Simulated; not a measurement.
# SnTe2 monolayer (2H) under uniaxial strain along the armchair direction, normal to a, with the width clamped, part 2 of 2

Aim: how do the optical modes of SnTe2 monolayer (2H) shift and split under this strain?

DFT PBE, scalar-relativistic, plane waves, PAW; PAW set soft_1.

So far, highest optical mode at the zone centre (no LO-TO term) (cm⁻¹): step 5 (zone-centre response at rest) 105.

### 6. A member of the series: uniaxial strain of +5 % along the armchair direction, normal to a, with the width clamped

The cell takes a uniaxial strain of +5 % along the armchair direction, normal to a, with the width clamped. The cell is held, and the atoms relax in it.

The input, input.yaml:

```yaml
crystal:
  lattice:
    - [3.8021824467, 0.0, 0.0]
    - [-1.9010912234, 3.4574259182, 0.0]
    - [0.0, 0.0, 32.41096548]
  atoms:
    - { symbol: Sn, position: [0.3386030128, 0.6772060255, 0.3085375537] }
    - { symbol: Te, position: [0.6640318269, 0.3280636539, 0.3734860082] }
    - { symbol: Te, position: [0.6640318269, 0.3280636539, 0.2435890992] }
  periodic: [true, true, false]
kpoints:
  mp_grid: { grid: [12, 12, 1] }
hamiltonian:
  xc: pbe
  pseudopotentials: { kind: paw, paw: { folder: soft_1 } }
scf:
  occupations: { method: methfessel_paxton, width: 0.2 }
output:
  forces: true
  stress: true
  eigenvalues: true
relax:
  adjacent_minimum: "off"
  f_tol: 0.001
  max_steps: 60
```

Started as:

```bash
> dft run input.yaml --threads 4 --pin off --max-ram 16384MiB --backend cpu --events-out ev --progress --plain --runs-dir out
```

Numbers of over 12 decimals in the logs are rounded to 6 here.

Output:

```text
[...]
F+E_penalty+E_count = -19984.05602060 eV   max|allowed force component| = 8.805e-4 eV/Å
  cell:  # Å, volume = 426.0669 Å³
    - [3.8021824467, 2.7492890110175967e-11, 0.0]
    - [-1.901091223375, 3.457426, 0.0]
    - [0.0, 0.0, 32.41096548]
  atoms:
    - { symbol: Sn, position: [0.339414, 0.678828, 0.3085375537] }
    - { symbol: Te, position: [0.663626, 0.327253, 0.373190] }
    - { symbol: Te, position: [0.663626, 0.327253, 0.243885] }
[key lines of the parts left out:]
SCF converged after 4 iterations
Free energy (F): -19984.056021 eV
Fermi energy:    -5.230116 eV
P = ½ c Tr σ = -0.8326 N/m
```

The job ended after 47 s (4 threads of Arm Neoverse V1, shared host; peak memory 0.94 GiB; 3.1 min of CPU time).

Step by step:

```
step  energy less that of the first step (eV)  largest force component (eV/Å)
   1                                   0.0000                          0.0379
   2                                  -0.0004                          0.0085
   3                                  -0.0005                          0.0049
   4                                  -0.0005                          0.0009
```

The run keeps the 4 symmetry operations that it works with, so distortions that break them were not tested.

Final coordinates:

```cif
data_structure
_symmetry_space_group_name_H-M 'P 1'
_symmetry_Int_Tables_number 1
_cell_length_a 3.8022
_cell_length_b 3.9456
_cell_length_c 32.4110
_cell_angle_alpha 90.000
_cell_angle_beta 90.000
_cell_angle_gamma 118.805
_cell_volume 426.07
loop_
_atom_site_label
_atom_site_type_symbol
_atom_site_fract_x
_atom_site_fract_y
_atom_site_fract_z
_atom_site_occupancy
Sn1 Sn 0.33941 0.67883 0.30854 1
Te2 Te 0.66363 0.32725 0.37319 1
Te3 Te 0.66363 0.32725 0.24388 1
```

This step gave:

| Quantity | Value |
| --- | --- |
| area per atom | 4.382 Å² |

The largest force component left is 0.88 meV/Å.

### 7. Zone-centre modes of the member: uniaxial strain of +5 % along the armchair direction, normal to a, with the width clamped

The zone-centre modes follow for uniaxial strain of +5 % along the armchair direction, normal to a, with the width clamped.

input.yaml, the sections that differ from step 6:

```yaml
crystal:
  lattice:
    - [3.8021824467, 0.0, 0.0]
    - [-1.9010912234, 3.4574259182, 0.0]
    - [0.0, 0.0, 32.41096548]
  atoms:
    - { symbol: Sn, position: [0.3394139958, 0.6788279916, 0.3085375537] }
    - { symbol: Te, position: [0.6636263354, 0.3272526708, 0.3731902121] }
    - { symbol: Te, position: [0.6636263354, 0.3272526708, 0.2438848953] }
  periodic: [true, true, false]
output:
  eigenvalues: true
phonons:
  method: dfpt
# kpoints, hamiltonian, scf: as in step 6
# relax: removed
```

Output:

```text
[...]
Crystal: 3 atoms, lattice volume = 426.067 Å³
Basis set: ecut = 420 eV, 8405 PW (Γ), exchange–correlation on 54×54×450 points (8 copies of the dense FFT grid, shifted against one another)
Bands: 28, of which v1, the nominal top of the filled ones, is band 23 counted from 1 (22 counted from 0)
Symmetry: 4 space group operations
k-points: 43 of 144 (irreducible under 2 space group operations, time reversal used)
[...]
SCF iter  11: F=-19984.056021 eV  HF=-19984.056021 eV  |F-HF|=2.18e-11  |Δ(HF+E_count)|=  2.62e-10  S|Δr|=    0.00e0  Δρ=2.12e-8  dr2=1.81e-12  ethr=1.00e-12  ⟨swp⟩=15.1  Hψ=8712  notcnv=0
SCF 1 converged in 11 iterations: F = -19984.056021 eV  dr2 = 1.81e-12
[...]
SCF converged after 11 iterations
[...]
Free energy (F): -19984.056021 eV
[...]
Internal energy: -19984.058767 eV  (E = F + TS)
E sigma→0 (E₀):  -19984.056707 eV
Entropy (-TS):   0.002746 eV (0.915 meV/atom)
Fermi energy:    -5.230119 eV
[...]
--- Band table (eV; the first three rows and the last of 43) ---
  k-point 0: bands = [... 19 lower, -5.0411, -4.5754, -4.5153, -4.4194, -4.0892, -1.4213 (-1.4213°), -1.3101 (-1.3101°), -1.1449, ... 1 higher]
  k-point 1: bands = [... 19 lower, -5.8507, -4.9412, -4.7227, -4.1648, -4.0951, -1.7107 (-1.7107°), -1.0394 (-1.0394°), -0.9864, ... 1 higher]
  k-point 2: bands = [... 19 lower, -6.9803, -5.9312, -5.0674, -4.3584, -4.0024, -2.2369, -0.8586 (-0.8586°), -0.5819, ... 1 higher]
  k-point 42: bands = [... 19 lower, -8.3300, -8.1730, -6.7318, -5.8526, -5.2186, -3.2861, -1.2259, -1.1194, ... 1 higher]
  ° read free of the cell's end (the report's vacuum.weakly_bound_levels)
[...]
ASR residual: 1.886e-4 → 0.000e0 eV/Å²; symmetrization residual: 3.562e-5 eV/Å²
[...]
ASR residual per site (eV/Å²): 1.89e-4 2.89e-5 2.20e-5
  Γ frequencies (cm⁻¹): 0.00 0.00 0.00 44.31 49.30 84.39 84.57 93.02 93.28
[...]
```

Run time: 2.8 min. Hardware: 4 threads; peak memory 1.9 GiB; 11 min of CPU time.

Numbers from this step:

```yaml
sum_rule_residual_before_enforcement: 1.89e-4 eV/Å²
point_group: mm2
highest_optical_mode_at_the_zone_centre_no_lo_to_term: 93.28 cm⁻¹
lowest_optical_zone_centre_mode: 44.31 cm⁻¹
```

Patterns of degenerate modes are one choice out of their space. Modes at Γ, with each element's share of the kinetic energy:

```
mode  frequency (cm⁻¹)  symmetry  Sn %  Te %
   1               0.0  acoustic    32    68
   2               0.0  acoustic    32    68
   3               0.0  acoustic    32    68
   4              44.3        A2     0   100
   5              49.3        B1     0   100
   6              84.4        A1    49    51
   7              84.6        B2    68    32
   8              93.0        B1    68    32
   9              93.3        A1    19    81
```

The lowest optical mode is real, 44.3 cm⁻¹, and the highest lies at 93.3 cm⁻¹.

Between step 5 and this run (strain 5 %) the value for the highest optical mode at the zone centre (no LO-TO term) moves from 105 cm⁻¹ to 93.3 cm⁻¹ (-12 %).

### 8. A member of the series: uniaxial strain of -3 % along the armchair direction, normal to a, with the width clamped

The cell takes a uniaxial strain of -3 % along the armchair direction, normal to a, with the width clamped. The cell is held, and the atoms relax in it.

input.yaml, the sections that differ from step 7:

```yaml
crystal:
  lattice:
    - [3.8021824467, 0.0, 0.0]
    - [-1.9010912234, 3.194002991, 0.0]
    - [0.0, 0.0, 32.41096548]
  atoms:
    - { symbol: Sn, position: [0.3306237503, 0.6612475006, 0.3085375537] }
    - { symbol: Te, position: [0.6680214581, 0.3360429163, 0.3752942509] }
    - { symbol: Te, position: [0.6680214581, 0.3360429163, 0.2417808565] }
  periodic: [true, true, false]
output:
  forces: true
  stress: true
  eigenvalues: true
relax:
  adjacent_minimum: "off"
  f_tol: 0.001
  max_steps: 60
# kpoints, hamiltonian, scf: as in step 7
# phonons: removed
```

Output:

```text
[...]
Crystal: 3 atoms, lattice volume = 393.605 Å³
Basis set: ecut = 420 eV, 7721 PW (Γ), exchange–correlation on 54×50×450 points (8 copies of the dense FFT grid, shifted against one another)
Bands: 28, of which v1, the nominal top of the filled ones, is band 23 counted from 1 (22 counted from 0)
Symmetry: 4 space group operations
[...]
F+E_penalty+E_count = -19984.06026935 eV   max|allowed force component| = 2.897e-5 eV/Å
  cell:  # Å, volume = 393.6047 Å³
    - [3.8021824467, 2.9760344965546345e-11, 0.0]
    - [-1.901091223375, 3.194003, 0.0]
    - [0.0, 0.0, 32.41096548]
  atoms:
    - { symbol: Sn, position: [0.329364, 0.658729, 0.3085375537] }
    - { symbol: Te, position: [0.668651, 0.337302, 0.375489] }
    - { symbol: Te, position: [0.668651, 0.337302, 0.241586] }
[key lines of the parts left out:]
SCF converged after 3 iterations
Free energy (F): -19984.060269 eV
Fermi energy:    -4.903061 eV
P = ½ c Tr σ = 0.9487 N/m
```

The job ended after 54 s (4 threads; peak memory 0.91 GiB).

Step by step:

```
step  energy less that of the first step (eV)  largest force component (eV/Å)
   1                                   0.0000                          0.0338
   2                                  -0.0003                          0.0240
   3                                  -0.0004                          0.0068
   4                                  -0.0004                          0.0010
   5                                  -0.0004                          0.0000
```

Forces are held to the 4 operations that the run works with; a distortion that breaks them can't arise in this run.

Final coordinates:

```cif
data_structure
_symmetry_space_group_name_H-M 'P 1'
_symmetry_Int_Tables_number 1
_cell_length_a 3.8022
_cell_length_b 3.7170
_cell_length_c 32.4110
_cell_angle_alpha 90.000
_cell_angle_beta 90.000
_cell_angle_gamma 120.761
_cell_volume 393.60
loop_
_atom_site_label
_atom_site_type_symbol
_atom_site_fract_x
_atom_site_fract_y
_atom_site_fract_z
_atom_site_occupancy
Sn1 Sn 0.32936 0.65873 0.30854 1
Te2 Te 0.66865 0.33730 0.37549 1
Te3 Te 0.66865 0.33730 0.24159 1
```

Numbers from this step:

```
area per atom : 4.048 Å²
```

The largest force component left is 0.029 meV/Å.

### 9. Zone-centre modes of the member: uniaxial strain of -3 % along the armchair direction, normal to a, with the width clamped

The zone-centre modes follow for uniaxial strain of -3 % along the armchair direction, normal to a, with the width clamped.

input.yaml, the sections that differ from step 8:

```yaml
crystal:
  lattice:
    - [3.8021824467, 0.0, 0.0]
    - [-1.9010912234, 3.194002991, 0.0]
    - [0.0, 0.0, 32.41096548]
  atoms:
    - { symbol: Sn, position: [0.3293643047, 0.6587286093, 0.3085375537] }
    - { symbol: Te, position: [0.668651181, 0.3373023619, 0.3754891936] }
    - { symbol: Te, position: [0.668651181, 0.3373023619, 0.2415859138] }
  periodic: [true, true, false]
output:
  eigenvalues: true
phonons:
  method: dfpt
# kpoints, hamiltonian, scf: as in step 8
# relax: removed
```

Output:

```text
[...]
Crystal: 3 atoms, lattice volume = 393.605 Å³
Basis set: ecut = 420 eV, 7721 PW (Γ), exchange–correlation on 54×54×450 points (8 copies of the dense FFT grid, shifted against one another)
Bands: 28, of which v1, the nominal top of the filled ones, is band 23 counted from 1 (22 counted from 0)
Symmetry: 4 space group operations
[...]
k-point 42: bands = [... 19 lower, -8.2103, -8.0420, -6.7225, -5.9695, -5.1862, -3.3304, -1.1948, -0.9765, ... 1 higher]
  ° read free of the cell's end (the report's vacuum.weakly_bound_levels)
[...]
ASR residual: 2.046e-4 → 0.000e0 eV/Å²; symmetrization residual: 3.824e-5 eV/Å²
[...]
ASR residual per site (eV/Å²): 2.05e-4 1.05e-4 1.17e-4
  Γ frequencies (cm⁻¹): 0.00 0.00 0.00 54.96 57.41 86.09 88.25 103.03 111.65
[...]
[key lines of the parts left out:]
SCF converged after 10 iterations
Free energy (F): -19984.060269 eV
Fermi energy:    -4.903055 eV
```

Wall time 2.3 min (4 threads); peak memory 1.9 GiB; 8.8 min of CPU time.

Numbers from this step:

```yaml
sum_rule_residual_before_enforcement: 2.05e-4 eV/Å²
highest_optical_mode_at_the_zone_centre_no_lo_to_term: 111.7 cm⁻¹
lowest_optical_zone_centre_mode: 54.96 cm⁻¹
```

Patterns of degenerate modes are one choice out of their space. Modes at Γ, with each element's share of the kinetic energy:

```
mode  frequency (cm⁻¹)  symmetry  Sn %  Te %
   1               0.0  acoustic    32    68
   2               0.0  acoustic    32    68
   3               0.0  acoustic    32    68
   4              55.0        B1     0   100
   5              57.4        A2     0   100
   6              86.1        A1    67    33
   7              88.2        B2    68    32
   8             103.0        A1     1    99
   9             111.7        B1    68    32
```

The lowest optical mode is real, 55.0 cm⁻¹, and the highest lies at 111.7 cm⁻¹.

Between step 5 and this run (strain -3 %) the value for the highest optical mode at the zone centre (no LO-TO term) moves from 105 cm⁻¹ to 112 cm⁻¹ (+6 %).

### 10. All members side by side

The members are set side by side, also those not shown above.

Energies are extrapolated to zero smearing, and E0 is that at rest; the cell is clamped and the atoms are relaxed; all runs use 12×12×1 k points and Methfessel-Paxton smearing of 0.2 eV. State of the crystal along the series:

```
strain (%)  E - E0 (meV/atom)
        -3              2.398
        -2             0.8234
        -1            0.09973
         0                  0
         1             0.3126
         2             0.8646
         3              1.518
         4              2.454
         5               4.04
```

Optical modes are counted from below at rest and tracked from member to member by their patterns, and modes that stay within 0.3 cm⁻¹ of each other stand once; labels, where given, are those at rest, then, where named, those of the strained cell; the cell is clamped and the atoms are relaxed; all runs use 12×12×1 k points and Methfessel-Paxton smearing of 0.2 eV. Optical modes along the series:

```
strain (%)  optical mode 1 E'' to A2 single part (cm⁻¹)  optical mode 2 E'' single part (cm⁻¹)  optical mode 3 E' single part (cm⁻¹)  optical mode 4 E' to A1 single part (cm⁻¹)  optical mode 5 A1' to A1 (cm⁻¹)  optical mode 6 A2'' (cm⁻¹)
        -3                                        57.41                                  54.96                                 88.25                                       86.09                              103                       111.7
        -2                                        55.72                                  54.18                                  86.7                                       85.56                            106.1                       110.3
        -1                                        54.31                                  53.52                                 85.13                                       84.63                            106.7                       108.3
         0                                        53.04                                  53.04                                 83.68                                       83.68                            103.5                       105.4
         1                                        51.67                                  52.69                                 82.61                                       83.15                            96.75                       101.9
         2                                           50                                  52.37                                 82.39                                       83.48                            89.71                       98.34
         3                                        48.05                                  51.91                                 83.44                                       85.06                            87.77                       95.57
         4                                        46.11                                  50.89                                 84.69                                       85.06                            91.92                       94.06
         5                                        44.31                                   49.3                                 84.57                                       84.39                            93.28                       93.02
```

Value and slope at zero strain of a cubic (a lower polynomial where under five rows exist) through the rows within 2 % of rest. Slopes at rest:

```
                                mode  frequency (cm⁻¹)  shift per percent of strain (cm⁻¹)
optical mode 1 E'' to A2 single part                53                               -1.28
      optical mode 2 E'' single part                53                                -0.4
       optical mode 3 E' single part              83.7                               -1.32
 optical mode 4 E' to A1 single part              83.7                               -0.81
            optical mode 5 A1' to A1             103.2                               -5.24
                 optical mode 6 A2''             105.4                               -3.24
```

### 11. Outcome

```yaml
members: 9
highest_optical_mode_at_the_zone_centre_no_lo_to_term_at_rest: 105.4 cm⁻¹
optical_mode_3_e_single_part_shift_per_percent: -1.32 cm⁻¹
optical_mode_4_e_to_a1_single_part_shift_per_percent: -0.81 cm⁻¹
optical_mode_5_a1_to_a1_shift_per_percent: -5.24 cm⁻¹
optical_mode_6_a2_shift_per_percent: -3.24 cm⁻¹
```

What this shows: The strain lowers the symmetry: the level at 83.7 cm⁻¹ splits, into 84.6 and 84.4 cm⁻¹ at +5 %. Within 2 % of rest several modes bend away from a straight line, so single slopes hold only near rest. The width is clamped, so the contraction across the strain that a free sheet shows is left out. These are harmonic frequencies at zero temperature: anharmonic shifts, linewidths and thermal expansion are left out. Spin-orbit coupling is left out, which can matter for the heavy elements here. With no gap, or one that is small against the smearing, the frequencies hang on the k mesh and the smearing, most of all near Kohn anomalies. A semilocal functional can close a gap that the real compound would have, so the metallic treatment may be an artefact of the level. The starting cell was built on a prototype and not taken from a measurement. Only the zone centre was solved, so an instability at another wavevector cannot show here.

[Logs are printed without paths, hosts, clocks, repeated set-up lines and the standing remarks that a program may print on its own settings, such as how far it seeks lower states.]

[Hosts, paths, dates, database ids (printed as entryN), source tags and the programs' standing remarks are cut or masked in the printed files.]
